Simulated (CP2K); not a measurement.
# Core excitations of difluoromethane, part 3 of 3

Aim: the absorption lines of gas-phase difluoromethane (C K and F K edges), atom by atom, and how they depend on functional, basis and the core-level correction.

CP2K 2026.2; core excitations of difluoromethane by linear-response TDDFT with core-valence separation.

So far. Step 8 (Another functional, F K edge): Against PBEh(45%) in aug-cc-pVTZ, the leading line moves by +6.61 eV, to 689.66 eV; the strength of F1's goes from 0.0300 to 0.0425. The next line of F1 over the strength cut lies 2.06 eV higher, against 0.88. Step 9 (Another functional, C K edge): Against PBEh(45%) in aug-cc-pVTZ, the leading line moves by -5.62 eV, to 281.30 eV; the strength of C2's goes from 0.0664 to 0.0178, so the two may not be the same state.

**10. GW2X on another functional, F K edge**

Level of this step: core excitations by linear-response TDDFT with core-valence separation, all-electron GAPW, PBEh(60%), GW2X correction of the core level (CP2K).

Changed: functional from PBEh(45%) to PBEh(60%) and GW2X switched on. The orbitals of the earlier run with this functional and basis are copied in, so most of the SCF is skipped.

run.inp

```
&GLOBAL
  PROJECT mol
  RUN_TYPE ENERGY
  PRINT_LEVEL LOW
  PREFERRED_DIAG_LIBRARY SCALAPACK
&END GLOBAL
&FORCE_EVAL
  &DFT
    BASIS_SET_FILE_NAME EMSL_BASIS_SETS
    POTENTIAL_FILE_NAME POTENTIAL
    AUTO_BASIS RI_XAS MEDIUM
    CHARGE 0
    &MGRID
      CUTOFF 300
      REL_CUTOFF 50
      NGRIDS 5
    &END MGRID
    &QS
      METHOD GAPW
    &END QS
    &POISSON
      PERIODIC NONE
      PSOLVER WAVELET
    &END POISSON
    &SCF
      SCF_GUESS RESTART
      EPS_SCF 1.0E-07
      MAX_SCF 60
    &END SCF
    &XC
      &XC_FUNCTIONAL
        &HYB_GGA_XC_PBEH
          _BETA 0.60
        &END HYB_GGA_XC_PBEH
      &END XC_FUNCTIONAL
      &HF
        FRACTION 0.6
        &MEMORY
          MAX_MEMORY 3000
        &END MEMORY
      &END HF
    &END XC
    &XAS_TDP
      &DONOR_STATES
        DEFINE_EXCITED BY_INDEX
        ATOM_LIST 1
        STATE_TYPES 1s
        N_SEARCH 3
        LOCALIZE
      &END DONOR_STATES
      TAMM_DANCOFF T
      N_EXCITED 30
      GRID F 150 200
      &KERNEL
        RI_REGION 3
        &XC_FUNCTIONAL
          &HYB_GGA_XC_PBEH
            _BETA 0.60
          &END HYB_GGA_XC_PBEH
        &END XC_FUNCTIONAL
        &EXACT_EXCHANGE
          FRACTION 0.6
        &END EXACT_EXCHANGE
      &END KERNEL
      &GW2X
      &END GW2X
    &END XAS_TDP
    &LOCALIZE
    &END LOCALIZE
  &END DFT
  &SUBSYS
    &CELL
      ABC 11 11 11
      PERIODIC NONE
    &END CELL
    &TOPOLOGY
      &CENTER_COORDINATES
      &END CENTER_COORDINATES
    &END TOPOLOGY
    &COORD
      F    -1.087561   -0.766770   -0.062993
      C    -0.003536    0.084496    0.007297
      F     1.144407   -0.677105   -0.069690
      H    -0.020691    0.594701    0.980967
      H    -0.032618    0.764678   -0.855582
    &END COORD
    &KIND F
      BASIS_SET aug-cc-pVTZ
      POTENTIAL ALL
    &END KIND
    &KIND C
      BASIS_SET aug-cc-pVTZ
      POTENTIAL ALL
    &END KIND
    &KIND H
      BASIS_SET aug-cc-pVTZ
      POTENTIAL ALL
    &END KIND
  &END SUBSYS
&END FORCE_EVAL
```

Command:

```bash
$ OMP_NUM_THREADS=2 cp2k.psmp -i run.inp -o run.out
```

Numbers of over 12 decimals in the logs are rounded to 6 here.

What it wrote:

```text
 [... SCF ...]
 Total energy:                                              -238.856060
 [...]
  # Start of calculations for donor state of type 1s for atom   1 of kind F
    The following localized MO(s) have been associated with the donor state(s)
    based on the overlap with the components of a minimal STO basis:
                                             Spin   MO index     overlap(sum)
                                                1          2          0.99915
[...]
4                        0.000023
      Final GW2X shift for this donor MO (eV):  -3.848539
    Calculations done:
    First singlet XAS excitation energy (eV):                685.814194
    Ionization potentials for XPS (GW2X):                    690.299015
  !===========================================================================!
  !     End of TDDFPT driven X-rays absorption spectroscopy calculations      !
  !===========================================================================!
 ENERGY| Total FORCE_EVAL ( QS ) energy [hartree]           -237.991119
```

Wall time 21 s (2 threads of Arm Neoverse V1, shared host); peak memory 2 GiB; 36 s of CPU time.

The closing ENERGY line (-237.991 Ha) differs from the SCF total energy (-238.856 Ha); it is printed after the GW2X step and isn't used here.

Against PBEh(45%) in aug-cc-pVTZ, the leading line moves by +2.76 eV, to 685.81 eV. The next line of F1 over the strength cut lies 2.06 eV higher, against 0.88.

```tsv
atom	GW2X shift (eV)	core ionisation energy (eV)	leading line (eV)	term value (eV)
F1	-3.85	690.30	685.81	4.49
```

**11. Another basis, C K edge**

Changed: basis from aug-cc-pVTZ to 6-31G*.

run.inp

```
&GLOBAL
  PROJECT mol
  RUN_TYPE ENERGY
  PRINT_LEVEL LOW
  PREFERRED_DIAG_LIBRARY SCALAPACK
&END GLOBAL
&FORCE_EVAL
  &DFT
    BASIS_SET_FILE_NAME EMSL_BASIS_SETS
    POTENTIAL_FILE_NAME POTENTIAL
    AUTO_BASIS RI_XAS MEDIUM
    CHARGE 0
    &MGRID
      CUTOFF 300
      REL_CUTOFF 50
      NGRIDS 5
    &END MGRID
    &QS
      METHOD GAPW
    &END QS
    &POISSON
      PERIODIC NONE
      PSOLVER WAVELET
    &END POISSON
    &SCF
      SCF_GUESS ATOMIC
      EPS_SCF 1.0E-07
      MAX_SCF 60
    &END SCF
    &XC
      &XC_FUNCTIONAL
        &HYB_GGA_XC_PBEH
          _BETA 0.45
        &END HYB_GGA_XC_PBEH
      &END XC_FUNCTIONAL
      &HF
        FRACTION 0.45
        &MEMORY
          MAX_MEMORY 3000
        &END MEMORY
      &END HF
    &END XC
    &XAS_TDP
      &DONOR_STATES
        DEFINE_EXCITED BY_INDEX
        ATOM_LIST 2
        STATE_TYPES 1s
        N_SEARCH 3
        LOCALIZE
      &END DONOR_STATES
      TAMM_DANCOFF T
      N_EXCITED 30
      GRID C 150 200
      &KERNEL
        RI_REGION 3
        &XC_FUNCTIONAL
          &HYB_GGA_XC_PBEH
            _BETA 0.45
          &END HYB_GGA_XC_PBEH
        &END XC_FUNCTIONAL
        &EXACT_EXCHANGE
          FRACTION 0.45
        &END EXACT_EXCHANGE
      &END KERNEL
    &END XAS_TDP
    &LOCALIZE
    &END LOCALIZE
  &END DFT
  &SUBSYS
    &CELL
      ABC 11 11 11
      PERIODIC NONE
    &END CELL
    &TOPOLOGY
      &CENTER_COORDINATES
      &END CENTER_COORDINATES
    &END TOPOLOGY
    &COORD
      F    -1.087561   -0.766770   -0.062993
      C    -0.003536    0.084496    0.007297
      F     1.144407   -0.677105   -0.069690
      H    -0.020691    0.594701    0.980967
      H    -0.032618    0.764678   -0.855582
    &END COORD
    &KIND F
      BASIS_SET 6-31G*
      POTENTIAL ALL
    &END KIND
    &KIND C
      BASIS_SET 6-31G*
      POTENTIAL ALL
    &END KIND
    &KIND H
      BASIS_SET 6-31G*
      POTENTIAL ALL
    &END KIND
  &END SUBSYS
&END FORCE_EVAL
```

What it wrote:

```text
 [... SCF ...]
 Total energy:                                              -238.742187
 [...]
  # Start of calculations for donor state of type 1s for atom   2 of kind C
    The following localized MO(s) have been associated with the donor state(s)
    based on the overlap with the components of a minimal STO basis:
                                             Spin   MO index     overlap(sum)
                                                1          3          0.99946
    The next best overlap for spin 1 is 0.00000 for MO with index    1
    Mulliken population analysis retricted to the associated MO(s) yields:
                                                  Spin  MO index     charge
                                                     1         3      1.000
    Calculations done:
    First singlet XAS excitation energy (eV):                287.409661
  !===========================================================================!
  !     End of TDDFPT driven X-rays absorption spectroscopy calculations      !
  !===========================================================================!
 ENERGY| Total FORCE_EVAL ( QS ) energy [hartree]           -238.742187
```

It took 15 s on 2 threads; peak memory 0.96 GiB; 23 s of CPU time.

Against PBEh(45%) in aug-cc-pVTZ, the leading line moves by +0.49 eV, to 287.41 eV; the strength of C2's goes from 0.0664 to 0.0754. The next line of C2 over the strength cut lies 0.73 eV higher, against 0.41.

```tsv
atom	energy (eV)	states	strength, one atom
C2 (bonded to 2 F and 2 H)	287.41	1	0.0754
	288.14	1	0.0684
	289.61	1	0.0632
	290.24	1	0.0017
```

**12. The C K edge level by level**

```tsv
level	exact exchange (%)	C2 (eV)
PBE0	25	281.30
PBEh(45%)	45	286.92
PBEh(60%)	60	290.68
PBEh(45%) + GW2X	45	293.13
```

Leading lines.

**13. The F K edge level by level**

```tsv
level	exact exchange (%)	F1 (eV)
PBEh(45%)	45	683.05
PBEh(60%)	60	689.66
PBEh(45%) + GW2X	45	687.51
PBEh(60%) + GW2X	60	685.81
```

Leading lines.

**14. Outcome**

```
C 1s ionisation energy, PBEh(45%) + GW2X  : C2 296.57 eV
F 1s ionisation energy, PBEh(45%) + GW2X  : F1 690.21 eV
C K edge, leading lines, PBEh(45%) + GW2X : C2 293.13 eV
F K edge, leading lines, PBEh(45%) + GW2X : F1 687.51 eV
```

**Reading.** At the C K edge the leading line of C2 moves from 281.3 eV (PBE0) to 290.7 eV (PBEh(60%)); with GW2X it lies at 293.1 eV (PBEh(45%)). With GW2X the ionisation energy of F1 follows the functional less (690.21 and 690.30 eV) than the term value does (2.70 and 4.49 eV). At the F K edge the leading line of F1 moves from 683.0 eV (PBEh(45%)) to 689.7 eV (PBEh(60%)); with GW2X it lies at 687.5 eV (PBEh(45%)) and 685.8 eV (PBEh(60%)). Lines are vertical, at one geometry, with no vibrational structure. GW2X ionisation energies and lines can be off by 1 to 2 eV either way, and a good line position may hide errors that cancel. These values hold no scalar relativity, about 0.1 eV for C 1s. Rydberg lines, and the discretised continuum above threshold, depend on the basis and the box.

[Banner, clock and machine lines of the logs are left out without a mark of their own.]

[Logs are printed without paths, hosts, clocks, repeated set-up lines and the standing remarks that a program may print on its own settings, such as how far it seeks lower states.]

[Hosts, paths, dates, database ids (printed as entryN), source tags and the programs' standing remarks are cut or masked in the printed files.]
